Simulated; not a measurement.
# From PBEsol to G0W0: MoS2/WS2 (heterobilayer), part 2 of 2

Aim: the quasiparticle gap of MoS2/WS2 (heterobilayer), starting from PBEsol.

PBEsol, then G0W0 on it, plane waves, PAW. Known limits of the many-body steps: finite bands, screening cutoff and k mesh; no spin-orbit coupling in G0W0.

So far. Step 2 (Bands along the symmetry lines): Over mesh and path the gap is 1.080 eV, from k = Γ to k = (0.167, 0.167, 0.000). The least direct gap found is 1.703 eV, at k = (0.333, 0.333, 0.000). On the 9×9×1 mesh alone the same run gives 1.170 eV, so that mesh misses an edge of PBEsol: 1.170 − 1.080 = +0.090 eV. The program's warnings for this run: pseudo functional mismatch; xc potential rough in thin density.

In doubt: masses and optical values from hybrid runs of this build are listed as unsure (in some of the runs), which bears on the screening that GW takes from such a start.

### Step 3. One-shot GW

G0W0 replaces the xc potential by a self-energy built once from the orbitals of the start. Levels are corrected in the window of bands that the input names, at points of the mesh.

This step: G0W0 on PBEsol, plane waves, PAW.

File input.yaml:

```yaml
crystal:
  lattice:
    - [3.1163843718, 0.0, 0.0]
    - [-1.5581921859, 2.6988680339, 0.0]
    - [0.0, 0.0, 41.2]
  atoms:
    - { symbol: Mo, position: [0.3333333333, 0.6666666667, 0.4284835154] }
    - { symbol: S, position: [0.6666666667, 0.3333333333, 0.4664004256] }
    - { symbol: S, position: [0.6666666667, 0.3333333333, 0.3905485319] }
    - { symbol: W, position: [0.6666666667, 0.3333333333, 0.5712424273] }
    - { symbol: S, position: [0.3333333333, 0.6666666667, 0.6094514681] }
    - { symbol: S, position: [0.3333333333, 0.6666666667, 0.5330469004] }
  periodic: [true, true, false]
kpoints:
  mp_grid: { grid: [9, 9, 1] }
hamiltonian:
  xc: pbesol
  pseudopotentials: { kind: paw, paw: { folder: "./paw" } }
scf:
  occupations: { method: fixed }
  convergence: { dr2_threshold: 1.0e-10 }
gw:
  n_empty_bands: 671
  ecut_chi: 90.0
  qp_bands: [v2, c2]
  qp_kpoints: band_edges
  screening: { model: contour_deformation }
```

Run with:

```sh
dft run input.yaml --threads 3 --pin off --max-ram 92160MiB --backend cuda --events-out ev --progress --plain --runs-dir out --devices 1 --max-vram 13GiB
```

Numbers of over 12 decimals in the logs are rounded to 6 here.

The log of the run:

```text
[...]
GPUs: using 1 of 1 available (devices: 1).
[...]
GPU FFT provider: cuFFT
GPU libraries: cuBLAS 13.8.2, cuFFT 12.4.0, cuSOLVER 12.3.4
Crystal: 6 atoms, lattice volume = 346.521 Å³
Basis set: ecut = 420 eV, 6725 PW (Γ)
Bands: 32, of which v1, the nominal top of the filled ones, is band 26 counted from 1 (25 counted from 0)
Symmetry: 6 space group operations
[...]
k-points: 12 of 81 (time reversal used)
[...]
GPU buffer pool allocated for 165888 grid points (all kernels)
[...]
SCF iter   1: F=—  HF=-18702.020144 eV  |F-HF|=—  |Δ(HF+E_count)|=         —  Δρ=3.76e-2  dr2=6.77e0  ethr=3.10e-3  ⟨swp⟩=8.3  Hψ=2530  notcnv=0  defer=40
[...]
SCF iter  17: F=-18700.220520 eV  HF=-18700.220520 eV  |F-HF|=1.71e-10  |Δ(HF+E_count)|=  7.28e-12  Δρ=5.22e-8  dr2=3.73e-11  ethr=1.00e-12  ⟨swp⟩=13.8  Hψ=2529  notcnv=0
SCF 1 converged in 17 iterations: F = -18700.220520 eV  dr2 = 3.73e-11
[...]
NSCF: frozen V_eff on 12 k-points, pencils in batches of 32, up to order 128
the band table was solved once the SCF had ended and its energy, with any forces and stress, was formed, with the checks that follow a solve (2339 applications of the Hamiltonian). They found nothing against the state; the energy, forces and stress were not computed again (output.eigenvalues in the input reference)
[...]
NSCF: frozen V_eff on 12 k-points
WARN: eigensolver did not converge (k=0): 2 band(s) unlocked after 6 eigensolves, warm-restarted (20 sweeps on the last) at ethr=1.42e-11 eV (storage-precision floor; scheduled 1.00e-12 eV) (lowest unlocked band 700, counted from 0; max residual 2.13e-4 eV among the unlocked bands, 2.13e-4 eV over every band; other slots of this pass that fall short are told together in one closing line; warning suppressed until the next SCF loop or pass starts)
G₀W₀ screening: q 1/12
[... further progress lines ...]
[...]
SCF converged after 17 iterations
Free energy (F): -18700.220520 eV
[...]
Internal energy: -18700.220520 eV  (E = F + TS)
E sigma→0 (E₀):  -18700.220520 eV
Fermi energy:    -5.239922 eV
[...]
--- Band table (eV; the first three rows and the last of 12) ---
  k-point 0: bands = [... 22 lower, -7.2436, -7.2436, -6.2355, -5.2399, -2.9896, -2.9896, -2.7684, -2.7684, ... 2 higher]
  k-point 1: bands = [... 22 lower, -7.2082, -6.8005, -6.2578, -5.5922, -3.1960, -3.1485, -2.9889, -2.9427, ... 2 higher]
  k-point 2: bands = [... 22 lower, -7.4690, -7.0089, -6.6017, -6.4971, -3.7639, -3.3774, -3.2893, -3.0042, ... 2 higher]
  k-point 11: bands = [... 22 lower, -8.0956, -8.0918, -5.9677, -5.7250, -4.0224, -3.6654, -3.2101, -2.2881, ... 2 higher]
--- G₀W₀: contour deformation, 7 samples at zero and on the imaginary axis and 2 off it, 81 q-points, 671 empty bands' worth ---
  eigenvalues of the whole cell's RPA ε∞ on this k-mesh (on a slab, of 1 + 4πα/V) = 1.2450, 4.9376, 4.9376; static W/v taken at q = 0 is 0.377538
  band pass: the eigensolver left bands unlocked in 1 slot; of largest residual, k=0: 1 band unlocked, the lowest band 701 (counted from 1), max residual 1.27e-4 eV over all its bands; `*` marks the rows of those k-points, and any row can be off: every row's sums read bands of every k-point
  gw.qp_kpoints: band_edges: 10 of 12 stored k-points solved, in 1 pass; an edge of the gap read off the rows below is read off those points alone
    valence top: of the k-points left out ik 8 came nearest to being solved in a further pass, in band 25 (counted from 1, as in the quasiparticle table): it holds the edge there only if its correction is more favourable than any solved in that band by at least 1.026 eV; those differ by 0.212 eV
    conduction bottom: of the k-points left out ik 4 came nearest to being solved in a further pass, in band 27 (counted from 1, as in the quasiparticle table): it holds the edge there only if its correction is more favourable than any solved in that band by at least 0.579 eV; those differ by 0.184 eV
    ik  band        ε_KS         Σx   Σc(E_QP)       V_xc       Z   E_QP_lin       E_QP  E_QP is
     0    25     -6.2355   -18.4666     1.0227   -17.3284  0.7368    -6.3512    -6.3509  root *
     0    26     -5.2399   -19.2612     0.6396   -18.5362  0.7461    -5.3254    -5.3253  root *
     0    27     -2.9896   -13.7184    -4.1179   -18.4632  0.7348    -2.3533    -2.3627  root *
     0    28     -2.9896   -13.7184    -4.1179   -18.4632  0.7348    -2.3533    -2.3627  root *
     1    25     -6.2578   -18.7464     1.0525   -17.5888  0.7364    -6.3632    -6.3630  root
     1    26     -5.5922   -19.2344     0.8159   -18.3197  0.7448    -5.6910    -5.6908  root
     1    27     -3.1960   -13.5651    -4.0893   -18.2665  0.7327    -2.5745    -2.5839  root
     1    28     -3.1485   -13.8453    -4.0857   -18.5292  0.7362    -2.5415    -2.5503  root
     2    25     -6.6017   -19.1890     1.1999   -17.9224  0.7316    -6.6685    -6.6684  root
     2    26     -6.4971   -19.1464     1.1678   -17.8618  0.7391    -6.6141    -6.6139  root
     2    27     -3.7639   -13.4151    -3.8389   -17.8059  0.7422    -3.2057    -3.2120  root
     2    28     -3.3774   -14.3820    -3.9540   -18.9374  0.7293    -2.7671    -2.7760  root
     3    25     -7.1183   -18.6282     1.4720   -16.9987  0.7317    -7.2764    -7.2758  root
     3    26     -6.8988   -19.0051     1.3702   -17.5372  0.7327    -6.9967    -6.9964  root
     3    27     -3.5703   -14.1282    -4.1464   -18.9031  0.7344    -2.9326    -2.9420  root
     3    28     -3.5534   -15.3943    -4.1781   -20.2762  0.7267    -2.8373    -2.8495  root
     5    25     -6.4323   -19.2470     1.1519   -18.0219  0.7327    -6.5056    -6.5054  root
     5    26     -6.2159   -19.2282     1.0786   -18.0332  0.7414    -6.3326    -6.3324  root
     5    27     -3.7668   -13.4014    -3.7250   -17.6588  0.7431    -3.2288    -3.2344  root
     5    28     -3.4140   -13.6449    -4.0747   -18.3580  0.7426    -2.7666    -2.7757  root
     6    25     -6.7810   -19.7135     1.3257   -18.3668  0.7257    -6.8020    -6.8020  root
     6    26     -6.6906   -19.5357     1.3127   -18.0838  0.7393    -6.8304    -6.8299  root
     6    27     -4.0701   -13.5551    -3.7065   -17.8241  0.7464    -3.5017    -3.5077  root
     6    28     -3.5207   -13.8712    -3.9374   -18.3976  0.7434    -2.9242    -2.9317  root
     7    25     -6.5965   -19.0538     1.3143   -17.6167  0.7374    -6.7197    -6.7194  root
     7    26     -6.5115   -19.2408     1.2618   -17.8494  0.7406    -6.6414    -6.6411  root
     7    27     -3.6930   -14.5906    -4.0422   -19.2814  0.7360    -3.0350    -3.0444  root
     7    28     -3.1794   -15.4469    -4.3950   -20.5312  0.7282    -2.4771    -2.4901  root
     9    25     -6.6187   -19.5903     1.1540   -18.4391  0.7291    -6.6159    -6.6159  root
     9    26     -6.5130   -19.3492     1.1730   -18.0426  0.7422    -6.6469    -6.6467  root
     9    27     -3.9438   -13.7502    -3.7366   -18.0545  0.7464    -3.3700    -3.3762  root
     9    28     -3.2985   -13.7672    -3.9544   -18.2960  0.7431    -2.7165    -2.7241  root
    10    25     -6.2747   -18.9371     0.7878   -18.1386  0.7376    -6.2854    -6.2854  root
    10    26     -6.0955   -19.0094     0.7647   -18.1696  0.7456    -6.1706    -6.1705  root
    10    27     -3.6959   -15.8288    -3.9891   -20.5139  0.7287    -2.9887    -2.9999  root
    10    28     -3.2104   -15.3046    -3.9725   -19.8676  0.7442    -2.6122    -2.6200  root
    11    25     -5.9677   -19.0157     0.4593   -18.6105  0.7381    -5.9137    -5.9137  root
    11    26     -5.7250   -18.9259     0.4523   -18.4142  0.7499    -5.7844    -5.7843  root
    11    27     -4.0224   -16.1741    -3.7886   -20.6788  0.7324    -3.2960    -3.3065  root
    11    28     -3.6654   -15.8514    -3.6902   -20.1356  0.7522    -3.0651    -3.0714  root
```

Wall time 1.7 min (1 × NVIDIA H100 80GB HBM3 (shared by 6 runs) with 3 threads of AMD EPYC 7R13 (Zen 3), shared host); peak memory 3.2 GiB; 2.2 min of CPU time.

Numbers from this step:

```
bands summed                                    : 697
plane waves in the screening matrix             : 717
q-points in the mesh                            : 81
G0W0 gap over the corrected points              : 1.818 eV
k of the valence top                            : 0, 0, 0
k of the conduction bottom                      : 0.1111, 0.2222, 0
starting gap on the mesh                        : 1.170 eV
Z at the valence top                            : 0.7461
Z at the conduction bottom                      : 0.7464
least direct G0W0 gap over the corrected points : 2.478 eV
```

Over 10 of 12 irreducible mesh points the G0W0 gap is 1.818 eV, from k = Γ to k = (0.111, 0.222, 0.000). The PBEsol gap of this run on the mesh is 1.170 eV. The two states that bound the G0W0 gap lie that far apart at the start, so the correction of the gap is 1.818 − 1.170 = +0.648 eV. The program's warnings for this run: eigensolver not converged; pseudo functional mismatch.

Labels follow the order of the start: v1 is the top filled band, c1 the lowest empty one; levels that stay degenerate share a row, the window can cut a multiplet, doubted levels are not marked in this list, bands outside the window were not corrected, and the list may be a part of the corrected levels. Levels before and after the correction, in eV, zero at the valence-band top of each column:

```csv
,conduction bottom,valence top
Kohn-Sham,1.17,0.00
G0W0,1.82,0.00
```

```csv
,level,occupation,energy (eV)
Kohn-Sham,Γ v2,2,-0.996
Kohn-Sham,Γ v1,2,0.000
Kohn-Sham,Γ c1-c2,0,2.250
Kohn-Sham,(0.111 0.222 0) v2,2,-1.541
Kohn-Sham,(0.111 0.222 0) v1,2,-1.451
Kohn-Sham,(0.111 0.222 0) c1,0,1.170
Kohn-Sham,(0.111 0.222 0) c2,0,1.719
G0W0,Γ v2,2,-1.026
G0W0,Γ v1,2,0.000
G0W0,Γ c1-c2,0,2.963
G0W0,(0.111 0.222 0) v2,2,-1.477
G0W0,(0.111 0.222 0) v1,2,-1.505
G0W0,(0.111 0.222 0) c1,0,1.818
G0W0,(0.111 0.222 0) c2,0,2.394
```

The parts of the quasiparticle energy for the two states that bound the G0W0 gap, in eV on the run's own scale (QP = start + Σx + Σc − Vxc, with Σc at the quasiparticle energy):

```csv
edge,k,band,start,Σx,Σc,Vxc,Z,QP
valence top,Γ,26,−5.240,−19.261,0.640,−18.536,0.746,−5.325
conduction bottom,"(0.111, 0.222, 0.000)",27,−4.070,−13.555,−3.707,−17.824,0.746,−3.508
```

### Step 4. Spin-orbit coupling in PBEsol

This run has two-component orbitals with spin-orbit coupling.

This step: DFT, PBEsol with spin-orbit coupling, plane waves, PAW.

input.yaml: that of step 3 with these lines changed.

```diff
@@ -15,13 +15,23 @@
   mp_grid: { grid: [9, 9, 1] }
+  band_path:
+    path:
+      - [0.0, 0.0, 0.0]
+      - [0.5, 0.0, 0.0]
+      - [0.3333333333, 0.3333333333, 0.0]
+      - [0.1666666667, 0.1666666667, 0.0]
+    npoints: 1
 hamiltonian:
   xc: pbesol
-  pseudopotentials: { kind: paw, paw: { folder: "./paw" } }
+  pseudopotentials: { kind: paw_fr, paw: { folder: "./paw" } }
 scf:
-  occupations: { method: fixed }
-  convergence: { dr2_threshold: 1.0e-10 }
-gw:
-  n_empty_bands: 671
-  ecut_chi: 90.0
-  qp_bands: [v2, c2]
-  qp_kpoints: band_edges
-  screening: { model: contour_deformation }
+  occupations: { method: fermi_dirac, width: 0.02 }
+  n_extra_bands: 12
+magnetization:
+  noncollinear: true
+  spin_orbit: true
+output:
+  eigenvalues: true
+  write_density: true
+  write_potential: true
+  elf: true
+  volumetric_format: npy
```

The log of the run:

```text
[...]
GPUs: using 1 of 1 available (devices: 1).
[...]
non-collinear run that drives no moment, with spin-orbit: no starting moment large enough to seed its density (crystal.atoms[].spin), no starting occupations that ask for one, no magnetisation constraint and no magnetic field, so the semilocal B_xc is pinned to zero
[...]
GPU FFT provider: cuFFT
GPU libraries: cuBLAS 13.8.2, cuFFT 12.4.0, cuSOLVER 12.3.4
Crystal: 6 atoms, lattice volume = 346.521 Å³
Basis set: ecut = 420 eV, 6725 PW (Γ)
Bands: 64, of which v1, the nominal top of the filled ones, is band 52 counted from 1 (51 counted from 0)
Symmetry: 6 space group operations + 6 with time reversal
[...]
k-points: 12 of 81 (time reversal used)
Projection manifold: j_resolved (fully-relativistic pseudo-atomic orbitals)
[...]
GPU buffer pool allocated for 165888 grid points (all kernels)
[...]
SCF iter   1: F=—  HF=-18727.342518 eV  |F-HF|=—  |Δ(HF+E_count)|=         —  Δρ=3.78e-2  dr2=6.86e0  dr2_m=0.00e0 (ungated)  ethr=3.10e-3  |M|=0.00e0 ∫|m|=0.00e0 μB  |m|>n=0.0e0 m-floor=0.0e0 τ_xc=0.0e0  β_m=0.30  ⟨swp⟩=13.2  Hψ=6341  notcnv=0
[...]
spin=Noncollinear: Resta preconditioning applied to the charge; magnetization (m_x, m_y, m_z) channels mix plain (no charge-response kernel on spin).
SCF iter   2: F=—  HF=-18725.916515 eV  |F-HF|=—  |Δ(HF+E_count)|=    1.43e0  Δρ=1.71e-2  dr2=1.28e0  dr2_m=0.00e0 (ungated)  ethr=3.10e-3  |M|=0.00e0 ∫|m|=0.00e0 μB  |m|>n=0.0e0 m-floor=0.0e0 τ_xc=0.0e0  β_m=0.35  ⟨swp⟩=4.2  Hψ=1797  notcnv=0  defer=68
[...]
SCF iter  12: F=-18725.512393 eV  HF=-18725.512393 eV  |F-HF|=5.15e-8  |Δ(HF+E_count)|=   2.44e-7  Δρ=3.13e-6  dr2=9.30e-8  dr2_m=0.00e0 (ungated)  ethr=1.92e-10  |M|=0.00e0 ∫|m|=0.00e0 μB  |m|>n=0.0e0 m-floor=0.0e0 τ_xc=0.0e0  ⟨swp⟩=17.8  Hψ=5385  notcnv=0
SCF 1 converged in 12 iterations: F = -18725.512393 eV  dr2 = 9.30e-8
[...]
concurrent solve slots: 2 of 3 are kept, ahead of what memory takes: no pass of the eigensolver takes more rounds on 2
[...]
SCF converged after 12 iterations
Magnetization: |M| = 0.0000 μB,  M = (+0.0000, +0.0000, +0.0000) μB
Absolute magnetization: 0.0000 μB (∫|m|)
  site 0: m = (+0.0000, +0.0000, +0.0000) μB, |m| = 0.0000 μB  (R = 0.98 Å)
  site 1: m = (+0.0000, +0.0000, +0.0000) μB, |m| = 0.0000 μB  (R = 0.98 Å)
  site 2: m = (+0.0000, +0.0000, +0.0000) μB, |m| = 0.0000 μB  (R = 0.98 Å)
  site 3: m = (+0.0000, +0.0000, +0.0000) μB, |m| = 0.0000 μB  (R = 0.99 Å)
  site 4: m = (+0.0000, +0.0000, +0.0000) μB, |m| = 0.0000 μB  (R = 0.99 Å)
  site 5: m = (+0.0000, +0.0000, +0.0000) μB, |m| = 0.0000 μB  (R = 0.99 Å)
Free energy (F): -18725.512393 eV
[...]
Internal energy: -18725.512393 eV  (E = F + TS)
E sigma→0 (E₀):  -18725.512393 eV
Fermi energy:    -4.681277 eV
[...]
--- Band table (eV; the first three rows and the last of 12) ---
  k-point 0: bands = [... 48 lower, -6.2132, -6.2132, -5.2276, -5.2276, -3.0300, -3.0300, -2.9543, -2.9543, ... 8 higher]
  k-point 1: bands = [... 48 lower, -6.2450, -6.2383, -5.5852, -5.5778, -3.2192, -3.1957, -3.1554, -3.1434, ... 8 higher]
  k-point 2: bands = [... 48 lower, -6.5945, -6.5911, -6.4819, -6.4775, -3.7841, -3.7610, -3.3931, -3.3765, ... 8 higher]
  k-point 11: bands = [... 48 lower, -6.0213, -5.9973, -5.8152, -5.5350, -4.0253, -4.0239, -3.7315, -3.6704, ... 8 higher]
```

Elapsed: 20 s, on 1 × NVIDIA H100 80GB HBM3 (shared by 6 runs) with 3 threads; peak memory 1.2 GiB; 8.2 s of CPU time.

Numbers from this step:

```yaml
gap: 1.039 eV
valence_top_at: Γ
conduction_bottom_at: k = (0.167, 0.167, 0.000)
least_direct_gap: 1.510 eV
cell_height: 41.20 Å
thickness_between_outer_atoms: 9.019 Å
ionisation_potential_top_face: 5.201 eV
electron_affinity_top_face: 4.162 eV
```

Over mesh and listed points the gap is 1.039 eV, from k = Γ to k = (0.167, 0.167, 0.000). The least direct gap found is 1.510 eV, at k = (0.333, 0.333, 0.000). On the 9×9×1 mesh alone the same run gives 1.133 eV, so that mesh misses an edge of PBEsol+SOC: 1.133 − 1.039 = +0.094 eV. PBEsol+SOC against PBEsol: 1.039 − 1.080 = −0.041 eV, with the same mesh, set of files (read in its fully relativistic form for the spin-orbit run) and cutoff, and both edges at the same k points. The spin-orbit run sees mesh and listed points alone, so its gap is an upper bound: the coupling can move an edge off these points, the more so as this crystal has no centre of inversion, and the change over the zone, its sign included where it is small, is not known. The program's warnings for this run: pseudo functional mismatch; xc potential rough in thin density.

### Step 5. The runs together

Each gap is the least one over the points named; times are wall times on shared hosts, not benchmarks. A G0W0 time includes the run's own self-consistent start. Runs with listed points see these and the mesh alone, so an edge that moves elsewhere is missed. Rows marked * are further runs, not shown as steps, whose inputs differ from the G0W0 step on the same start in the columns given; solver thresholds can differ too.

```csv
level,mesh,"files, cutoff","bands summed, screening",points,gap (eV),valence top,conduction bottom,least direct gap (eV),time
PBEsol,9×9×1,"soft_1 PAW, 420 eV",-,mesh and path,1.080,Γ,"(0.167, 0.167, 0.000)",1.703,17 s
PBEsol+SOC,9×9×1,"soft_1 PAW, 420 eV",-,mesh and listed points,1.039,Γ,"(0.167, 0.167, 0.000)",1.510,20 s
G0W0@PBEsol*,9×9×1,"soft_1 PAW, 420 eV","304, 50 eV",10 of 12 irreducible mesh points,1.758,Γ,"(0.111, 0.222, 0.000)",2.496,42 s
G0W0@PBEsol,9×9×1,"soft_1 PAW, 420 eV","697, 90 eV",10 of 12 irreducible mesh points,1.818,Γ,"(0.111, 0.222, 0.000)",2.478,1.7 min
```

### Step 6. Summary of results

```yaml
pbesol_gap_over_mesh_and_path: 1.080 eV, from k = Γ to k = (0.167, 0.167, 0.000)
g0w0_pbesol_gap_over_10_of_12_irreducible_mesh_points: 1.818 eV, from k = Γ to k = (0.111, 0.222, 0.000)
pbesol_soc_gap_over_mesh_and_listed_points: 1.039 eV
gw_settings: 9×9×1 mesh, 671 empty bands, screening to 90 eV
known_limits: finite bands, screening cutoff and k mesh; no spin-orbit coupling in G0W0
```

**Reading.** Over 10 of 12 irreducible mesh points the G0W0 gap is 1.818 eV, from k = Γ to k = (0.111, 0.222, 0.000). The PBEsol gap of this run on the mesh is 1.170 eV. The two states that bound the G0W0 gap lie that far apart at the start, so the correction of the gap is 1.818 − 1.170 = +0.648 eV. The valence state moves by −5.325 − (−5.240) = −0.085 eV and the conduction state by −3.508 − (−4.070) = +0.562 eV, on the run's own scale; with 304 bands the edge states move by +0.243 and +0.831 eV, so the split between the edges depends on the bands and cutoff. Over mesh and path, PBEsol puts the conduction bottom at k = (0.167, 0.167, 0.000), where no G0W0 correction was computed. The G0W0 gap over the whole zone is therefore not known from this run; at its settings it can only be equal to or under the 1.818 eV found, and no correction is carried over from another point. For the start itself the gap is 1.080 eV over mesh and path and 1.170 eV on the mesh of the G0W0 run. From 304 bands and 50 eV to 697 bands and 90 eV the gap moves by 1.818 − 1.758 = +0.060 eV; bands and screening cutoff rise together, so their parts are not told apart. Two runs can't test a law of convergence, so the limit is not known. G0W0 on other starts in this series, not shown as steps and not all at these settings: 2.015 eV on HSE06 (9×9×1, soft_1 PAW, 338 bands, 54 eV). PBEsol+SOC against PBEsol: 1.039 − 1.080 = −0.041 eV, with the same mesh, set of files (read in its fully relativistic form for the spin-orbit run) and cutoff, and both edges at the same k points. The spin-orbit run sees mesh and listed points alone, so its gap is an upper bound: the coupling can move an edge off these points, the more so as this crystal has no centre of inversion, and the change over the zone, its sign included where it is small, is not known. What spin-orbit coupling does to the G0W0 levels was not computed, so no sum with the G0W0 gap is formed. For the G0W0 step: the program's warnings for this run: eigensolver not converged; pseudo functional mismatch. For the further run with 304 bands on the 9×9×1 mesh, the program warns: pseudo functional mismatch. The G0W0 runs are scalar-relativistic. No pair of G0W0 runs that differ in the mesh alone is shown (9×9×1 is a supercell whose nearest images lie 28 Å apart), so the error from the mesh is not known here. G0W0 is shown with one set of atomic data (soft_1 PAW), so the error from the files is not known here.

[Paths, hosts, dates, memory and timing lines, banners, echoed tables and standing remarks are left out of the program output.]

[Logs are printed without paths, hosts, clocks, repeated set-up lines and the standing remarks that a program may print on its own settings, such as how far it seeks lower states.]

[Runs of the session that timed out or met a known fault of the program may be left out.]

[Cells called generated may have been cut or substituted from an entry of the Crystallography Open Database or the Materials Project.]

[Hosts, paths, dates, database ids (printed as entryN), source tags and the programs' standing remarks are cut or masked in the printed files.]
